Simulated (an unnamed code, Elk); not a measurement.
# How far do independent atoms describe CoHOF?, part 2 of 2

Structure refinements treat a crystal as free atoms side by side. For a made-up structure of CoHOF (cell and positions from a PBE relaxation) the runs below show what the calculated density changes in F(hkl).

Elk 11.2.3 (patched build); all-electron DFT.

So far: Set-up; Ground state and structure factors; The magnetisation density; The highest occupied states alone; Another try.

The structure was built from a prototype and need not be the compound's stable phase.

## Step 6: Another functional

Level of this step: DFT, LDA (Perdew-Wang), all-electron APW+lo, Dirac cores, scalar-relativistic bands, static density, ferromagnetic start (Elk).

The difference from free atoms is small, so it is set against the change that LDA (Perdew-Wang) makes.

elk.in

```
tasks
  0
  195
  196

xctype
  3

spinpol
  .true.

rgkmax
  7.0

gmaxvr
  14.0

lmaxo
  7

lmaxapw
  8

swidth
  0.002

tshift
  .false.

ramdisk
  .false.

hmaxvr
  5.5

maxscl
  120

epspot
  1e-06

reducebf
  0.8

sppath
  './'

avec
  6.00552708462 0.00000000000 0.00000000000
  -3.00276354231 5.20093901840 0.00000000000
  0.00000000000 0.00000000000 17.64068454671

atoms
  4
  'Co.in'
  2
  0.6666666667 0.3333333333 0.4892715097   0.000000 0.000000 -0.125000
  0.3333333333 0.6666666667 -0.0107284903   0.000000 0.000000 -0.125000
  'F.in'
  2
  0.6666666667 0.3333333333 0.8634074568   0.000000 0.000000 0.000000
  0.3333333333 0.6666666667 0.3634074568   0.000000 0.000000 0.000000
  'O.in'
  2
  -0.0000000000 -0.0000000000 0.5835031774   0.000000 0.000000 0.000000
  0.0000000000 0.0000000000 0.0835031774   0.000000 0.000000 0.000000
  'H.in'
  2
  -0.0000000000 -0.0000000000 0.6880178561   0.000000 0.000000 0.000000
  0.0000000000 0.0000000000 0.1880178561   0.000000 0.000000 0.000000

ngridk
  7 7 2
```

Command:

```bash
$ OMP_NUM_THREADS=4 elk
```

Numbers of over 12 decimals in the logs are rounded to 6 here.

The log of the run:

```text
┌─────────────────────────┐
│ Elk code version 11.2.3 │
└─────────────────────────┘

All units are atomic (Hartree, Bohr, etc.)

┌─────────────────────────────────────────────────┐
│ Ground-state run starting from atomic densities │
└─────────────────────────────────────────────────┘

Lattice vectors :
   6.005527085       0.000000000       0.000000000
  -3.002763542       5.200939018       0.000000000
   0.000000000       0.000000000       17.64068455

Reciprocal lattice vectors :
   1.046233781      0.6040433550      -0.000000000
[...]
muffin-tins
  species : 1 (Co)
[...]
species : 2 (F)
[...]
species : 3 (O)
[...]
species : 4 (H)
   atom 1                    :   0.1122415224E-02
   atom 2                    :   0.1122415224E-02
 total in muffin-tins        :    5.744681147
 total moment                :    5.999979463

┌──────────────────────────────┐
│ Self-consistent loop stopped │
└──────────────────────────────┘

Warning : core states of species 1 leak from the muffin-tin :   0.1230147584E-02

Warning : core states of species 3 leak from the muffin-tin :   0.1370761624E-03

Wrote STATE.OUT
[key lines of the parts left out:]
total energy                :     -3131.7027142885
```

Against the first run R = 0.54 %; the largest change is +0.225 at 220. The moment goes from 6.00 to 6.00 μB.

## Step 7: Basis size

The basis and the expansions that go with it are enlarged, to see whether the differences are converged.

Changes to elk.in since step 6:

```diff
@@ -6,3 +6,3 @@
 xctype
-  3
+  20
 
@@ -12,12 +12,12 @@
 rgkmax
-  7.0
+  8.5
 
 gmaxvr
-  14.0
+  18.0
 
 lmaxo
-  7
+  9
 
 lmaxapw
-  8
+  10
```

Command:

```bash
$ OMP_NUM_THREADS=4 elk
```

The log of the run:

```text
┌─────────────────────────┐
│ Elk code version 11.2.3 │
└─────────────────────────┘

All units are atomic (Hartree, Bohr, etc.)

┌─────────────────────────────────────────────────┐
│ Ground-state run starting from atomic densities │
└─────────────────────────────────────────────────┘

Lattice vectors :
   6.005527085       0.000000000       0.000000000
  -3.002763542       5.200939018       0.000000000
   0.000000000       0.000000000       17.64068455

Reciprocal lattice vectors :
   1.046233781      0.6040433550      -0.000000000
[...]
Moments :
 interstitial                :   0.2554784890
 muffin-tins
  species : 1 (Co)
[...]
species : 2 (F)
[...]
species : 3 (O)
[...]
species : 4 (H)
   atom 1                    :   0.2210280999E-02
   atom 2                    :   0.2210280999E-02
 total in muffin-tins        :    5.744507455
 total moment                :    5.999985944

RMS change in Kohn-Sham potential (target) :   0.3050052840     (  0.1000000000E-05)
Absolute change in total energy (target)   :   0.7175417260     (  0.1000000000E-03)

┌─────────────────┐
│ Loop number : 9 │
└─────────────────┘
[key lines of the parts left out:]
total energy                :     -3139.0499211963
```

The run was cut off at its time limit.

## Step 8: With a Hubbard U

A Hubbard U is put on the d shell, to see how far it moves the factors.

Changes to elk.in since step 7:

```diff
@@ -12,12 +12,12 @@
 rgkmax
-  8.5
+  7.0
 
 gmaxvr
-  18.0
+  14.0
 
 lmaxo
-  9
+  7
 
 lmaxapw
-  10
+  8
 
@@ -73 +73,5 @@
   7 7 2
+
+dft+u
+  1 1
+  1 2 0.121273 0.000000
```

Command:

```bash
$ OMP_NUM_THREADS=4 elk
```

The log of the run:

```text
┌─────────────────────────┐
│ Elk code version 11.2.3 │
└─────────────────────────┘

All units are atomic (Hartree, Bohr, etc.)

┌─────────────────────────────────────────────────┐
│ Ground-state run starting from atomic densities │
└─────────────────────────────────────────────────┘

Lattice vectors :
   6.005527085       0.000000000       0.000000000
  -3.002763542       5.200939018       0.000000000
   0.000000000       0.000000000       17.64068455

Reciprocal lattice vectors :
   1.046233781      0.6040433550      -0.000000000
[...]
Moments :
 interstitial                :   0.4314251851
 muffin-tins
  species : 1 (Co)
[...]
species : 2 (F)
[...]
species : 3 (O)
[...]
species : 4 (H)
   atom 1                    :   0.9586383812E-03
   atom 2                    :   0.9586383812E-03
 total in muffin-tins        :    6.877498173
 total moment                :    7.308923358

RMS change in Kohn-Sham potential (target) :    28.11478235     (  0.1000000000E-05)
Absolute change in total energy (target)   :    18.59233421     (  0.1000000000E-03)

┌──────────────────┐
│ Loop number : 13 │
└──────────────────┘
[key lines of the parts left out:]
total energy                :     -3127.2143606103
```

The run was cut off at its time limit.

## Step 9: Settings against the effect

| run | R against the first run (%) | R against neutral atoms, low angle (%) |
| --- | --- | --- |
| PBE, rgkmax 7 | 0.00 | 0.72 |
| LDA (Perdew-Wang) | 0.54 | 0.43 |

## Step 10: What came out

| Property | Result |
| --- | --- |
| R against neutral atoms, sin θ/λ < 0.3 Å⁻¹ | 0.72 % |
| R against neutral atoms, 0.3 to 0.83 Å⁻¹ | 0.61 % |

What this shows: Independent neutral atoms miss the calculated amplitudes by R = 0.72 % below 0.3 Å⁻¹ and 0.61 % from there to 0.83 Å⁻¹; by shells, 0.85 % below 0.15 Å⁻¹ (1 form), 0.71 % 0.15 to 0.3 (6 forms), 0.38 % 0.3 to 0.45 (14 forms), 0.65 % above 0.45 (78 forms). Bonding, aspherical density and the tables' own atoms all enter these figures, and the runs don't part them. The largest change of an amplitude is +0.45 electrons, at 002. R counts amplitudes alone; phases shift too. The magnetic order is that of the start. No other order was tried here, and an antiferromagnetic one would change or move the magnetic intensity. The window's part falls from 38.0 electrons at the origin to at most 4.20 between 0.45 and 0.83 Å⁻¹, where compact states inside the window still scatter. Below 0.3 Å⁻¹ the changes that finished (LDA (Perdew-Wang)) move F by R = 0.31 % at most, against the 0.72 % that separates it from free atoms, so the difference from free atoms is only partly resolved. A single amplitude moves by up to 0.23 electrons, against 0.45 for the largest difference from free atoms. The magnetic factors move by R = 11.7 % (LDA (Perdew-Wang)), so they aren't settled to better than that. The basis has no finished test. The k-mesh has no finished test. Part of the difference isn't bonding: the tables are fits to free atoms and ions calculated by other methods than this functional. Thermal motion, anomalous dispersion and extinction are left out.

[Logs are printed without paths, hosts, clocks, repeated set-up lines and the standing remarks that a program may print on its own settings, such as how far it seeks lower states.]

[Hosts, paths, dates, database ids (printed as entryN), source tags and the programs' standing remarks are cut or masked in the printed files.]
